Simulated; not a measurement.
## One crystal, many levels of theory: CsH (rocksalt (001) film, 5 layers)

Which level of theory is worth its cost for the gap of CsH (rocksalt (001) film, 5 layers)?

Program: an electronic-structure code. Level of theory: density functionals, hybrids and G0W0, plane waves, PAW. Results are calculated unless marked as measured.

This is a report of a sequence of runs, with most program output left out.

## 1. Set-up

The cell holds 10 atoms: 5 Cs and 5 H. Cell: a = 4.509 Å, b = 4.509 Å, c = 47.400 Å, α = 90.0°, β = 90.0°, γ = 90.0°. It derives from CsH. Vacuum lies along c.

The structure was relaxed with LDA (ions only). The runs that relaxed it are not among those shown. Spin-orbit coupling is left out unless a step names it. The Coulomb interaction is cut off across the vacuum.

## 2. LDA on the 4×4×1 mesh

Levels along a band path, at the cheap level, show where the edges lie and whether the meshes to come will hold them.

This step: DFT, LDA, plane waves, PAW; PAW set soft_1.

File input.yaml:

```yaml
crystal:
  lattice:
    - [4.5085128368, 0.0, 0.0]
    - [0.0, 4.5085128368, 0.0]
    - [0.0, 0.0, 47.4]
  atoms:
    - { symbol: Cs, position: [0.0, 0.0, 0.3723029353] }
    - { symbol: H, position: [0.5, 0.5, 0.3735165359] }
    - { symbol: Cs, position: [0.5, 0.5, 0.4362594546] }
    - { symbol: H, position: [0.0, 0.0, 0.4354435434] }
    - { symbol: Cs, position: [0.0, 0.0, 0.5] }
    - { symbol: H, position: [0.5, 0.5, 0.5] }
    - { symbol: Cs, position: [0.5, 0.5, 0.5637405454] }
    - { symbol: H, position: [0.0, 0.0, 0.5645564566] }
    - { symbol: Cs, position: [0.0, 0.0, 0.6276970647] }
    - { symbol: H, position: [0.5, 0.5, 0.6264834641] }
  periodic: [true, true, false]
kpoints:
  mp_grid: { grid: [4, 4, 1] }
  band_path:
    path: [[0, 0, 0], [0.5, 0, 0], [0.5, 0.5, 0], [0, 0.5, 0], [0, 0, 0]]
    npoints: 10
hamiltonian:
  xc: lda
  pseudopotentials: { kind: paw, paw: { folder: soft_1 }, xc_functional: pbe }
scf:
  occupations: { method: fermi_dirac, width: 0.02 }
  n_extra_bands: 7
output:
  eigenvalues: true
  forces: true
  stress: true
  write_density: true
  write_potential: true
  elf: true
  volumetric_format: npy
```

Launch:

```
dft run input.yaml --threads 2 --pin off --max-ram 92160MiB --backend cuda --events-out ev --progress --plain --runs-dir out --devices 1 --max-vram 13GiB
```

Elapsed: 11 s, on 1 × NVIDIA H100 80GB HBM3 (shared by 6 runs) with 2 threads of AMD EPYC 7R13 (Zen 3), shared host; peak memory 1.1 GiB.

Numbers from this step:

```yaml
filled_bands: 25
gap: 1.956 eV
valence_top_at: X
conduction_bottom_at: X
least_direct_gap: 1.956 eV
cell_height: 47.40 Å
thickness_between_outer_atoms: 12.11 Å
ionisation_potential_top_face: 3.315 eV
electron_affinity_top_face: 1.359 eV
```

The gap is direct, at (0.500, 0.000, 0.000).

## 3. LDA+SOC on the 4×4×1 mesh

The many-body steps leave out spin-orbit coupling, so its effect is taken from a two-component run, with twice the bands.

This step: DFT, LDA with spin-orbit coupling, plane waves, PAW; PAW set soft_1.

Changes to input.yaml since step 2:

```diff
@@ -20,10 +20,13 @@
   band_path:
-    path: [[0, 0, 0], [0.5, 0, 0], [0.5, 0.5, 0], [0, 0.5, 0], [0, 0, 0]]
-    npoints: 10
+    path: [[0.0, 0.0, 0.0], [0.5, 0.0, 0.0], [0.5, 0.5, 0.0], [0.0, 0.5, 0.0]]
+    npoints: 1
 hamiltonian:
   xc: lda
-  pseudopotentials: { kind: paw, paw: { folder: soft_1 }, xc_functional: pbe }
+  pseudopotentials: { kind: paw_fr, paw: { folder: soft_1 }, xc_functional: pbe }
 scf:
-  occupations: { method: fermi_dirac, width: 0.02 }
-  n_extra_bands: 7
+  occupations: { method: fixed }
+  n_extra_bands: 14
+magnetization:
+  noncollinear: true
+  spin_orbit: true
 output:
@@ -32,5 +35 @@
   stress: true
-  write_density: true
-  write_potential: true
-  elf: true
-  volumetric_format: npy
```

Run time: 9.5 s. Hardware: 1 × NVIDIA H100 80GB HBM3 (shared by 6 runs) with 2 threads; peak memory 1.2 GiB; 12 s of CPU time.

This step gave:

```
gap                             : 1.957 eV
valence top at                  : X
conduction bottom at            : X
least direct gap                : 1.957 eV
cell height                     : 47.40 Å
thickness between outer atoms   : 12.11 Å
ionisation potential (top face) : 3.315 eV
electron affinity (top face)    : 1.359 eV
```

The gap is that of LDA.

## 4. HSE06 on the 4×4×1 mesh

HSE06 mixes in a quarter of exact exchange at short range. Exchange couples all pairs of k points, which makes a full band path dear, so levels are read on the mesh and at chosen points.

This step: DFT, HSE06, plane waves, PAW; PAW set soft_1.

Changes to input.yaml since step 3:

```diff
@@ -23,13 +23,12 @@
 hamiltonian:
-  xc: lda
-  pseudopotentials: { kind: paw_fr, paw: { folder: soft_1 }, xc_functional: pbe }
+  xc: hse06
+  pseudopotentials: { kind: paw, paw: { folder: soft_1 } }
 scf:
   occupations: { method: fixed }
-  n_extra_bands: 14
-magnetization:
-  noncollinear: true
-  spin_orbit: true
+  n_extra_bands: 7
 output:
   eigenvalues: true
-  forces: true
-  stress: true
+  write_density: true
+  write_potential: true
+  elf: true
+  volumetric_format: npy
```

Elapsed: 56 s, on 1 × NVIDIA H100 80GB HBM3 (shared by 6 runs) with 2 threads; peak memory 1.9 GiB.

This step gave:

| Property | Result |
| --- | --- |
| gap | 3.223 eV |
| valence top at | X |
| conduction bottom at | Γ |
| least direct gap | 3.253 eV |
| ionisation potential (top face) | 3.723 eV |
| electron affinity (top face) | 0.5001 eV |

The gap stands +1.27 eV against LDA, and the conduction bottom moves to Γ.

## 5. G0W0@LDA, 4×4×1 mesh, 1146 empty bands, screening to 65 eV, PAW set soft_1 files

G0W0 replaces the xc potential by the self-energy, built once from these orbitals. Only a window of levels is corrected, while the sums run over the empty bands that the input names. This step takes PAW set soft_1 files.

This step: G0W0 on LDA, plane waves, PAW; PAW set soft_1.

Changes to input.yaml since step 4:

```diff
@@ -19,16 +19,13 @@
   mp_grid: { grid: [4, 4, 1] }
-  band_path:
-    path: [[0.0, 0.0, 0.0], [0.5, 0.0, 0.0], [0.5, 0.5, 0.0], [0.0, 0.5, 0.0]]
-    npoints: 1
 hamiltonian:
-  xc: hse06
-  pseudopotentials: { kind: paw, paw: { folder: soft_1 } }
+  xc: lda
+  pseudopotentials: { kind: paw, paw: { folder: soft_1 }, xc_functional: pbe }
 scf:
   occupations: { method: fixed }
-  n_extra_bands: 7
-output:
-  eigenvalues: true
-  write_density: true
-  write_potential: true
-  elf: true
-  volumetric_format: npy
+  convergence: { dr2_threshold: 1.0e-10 }
+gw:
+  n_empty_bands: 1146
+  ecut_chi: 65.0
+  qp_bands: [v3, c3]
+  qp_kpoints: band_edges
+  screening: { model: contour_deformation }
```

It took 69 s on 1 × NVIDIA H100 80GB HBM3 (shared by 6 runs) with 2 threads; peak memory 5.6 GiB; 1.9 min of CPU time.

Numbers from this step:

```yaml
bands_summed: 1171
plane_waves_in_the_screening_matrix: 1103
g0w0_gap_on_the_mesh: 4.256 eV
k_of_the_valence_top: 0, -0.5, 0
k_of_the_conduction_bottom: 0, -0.5, 0
starting_gap_on_the_mesh: 1.956 eV
least_direct_g0w0_gap_on_the_computed_points: 4.256 eV
```

The gap on the mesh goes from 1.96 eV to 4.26 eV, a correction of +2.30 eV. Between the two edge states, bare exchange in place of the xc potential would open the gap by 7.28 eV, and correlation takes back 4.98 eV.

## 6. Gap and cost by level

Times are wall times on 1 × NVIDIA H100 80GB HBM3 (shared by 6 runs) with 2 threads of AMD EPYC 7R13 (Zen 3), shared host, good to a factor of about two. G0W0 rows are gaps on the mesh, lowered by the amount that the mesh misses the start's edges, a rough step that assumes the same correction there, and left as they are where G0W0 moved an edge. Each GW time includes its own self-consistent start, and the row with a band path holds that path's cost.

| level | mesh | empty bands, cutoff | gap (eV) | least direct gap (eV) | time |
| --- | --- | --- | --- | --- | --- |
| LDA | 4×4×1 | - | 1.96 | 1.96 | 11 s |
| LDA+SOC | 4×4×1 | - | 1.96 | 1.96 | 9.5 s |
| HSE06 | 4×4×1 | - | 3.22 | 3.25 | 56 s |
| G0W0@LDA | 4×4×1 | 1146, 65 eV | 4.26 | - | 69 s |

## 7. Outcome

* LDA: 1.96 eV
* LDA+SOC: 1.96 eV
* HSE06: 3.22 eV
* G0W0@LDA: 4.26 eV (1171 bands)
* how G0W0 is read: gap on the mesh, lowered by the amount that the mesh misses the start's edges, a rough step that assumes the same correction there
* known limits: not at the basis limit; coarse mesh for a sheet; no spin-orbit coupling

In words: No functional comes within 0.25 eV of G0W0@LDA. Of the functionals, HSE06 lies nearest G0W0@LDA (−1.03 eV). Spin-orbit coupling changes the LDA gap by +0.001 eV; only rows marked SOC hold it. Bands and cutoff are finite, so the gap is not at the basis limit. The miss can reach some tenths of an eV and take either sign; the mesh is an error of its own. In a film the band edges may be surface states, so its gap need not approach the bulk's. At these cutoffs the gaps of films stand short of the band limit, often by tenths of an eV, while the trend with thickness is less touched. The mesh in the plane is coarse for a sheet; gap and any exciton binding can still move on denser ones.

[Paths, hosts, dates, memory and timing lines, banners, echoed tables and standing remarks are left out of the program output.]

[Logs are printed without paths, hosts, clocks, repeated set-up lines and the standing remarks that a program may print on its own settings, such as how far it seeks lower states.]

[Runs of the session that timed out or met a known fault of the program may be left out.]

[Cells called generated may have been cut or substituted from an entry of the Crystallography Open Database or the Materials Project.]

[Hosts, paths, dates, database ids (printed as entryN), source tags and the programs' standing remarks are cut or masked in the printed files.]
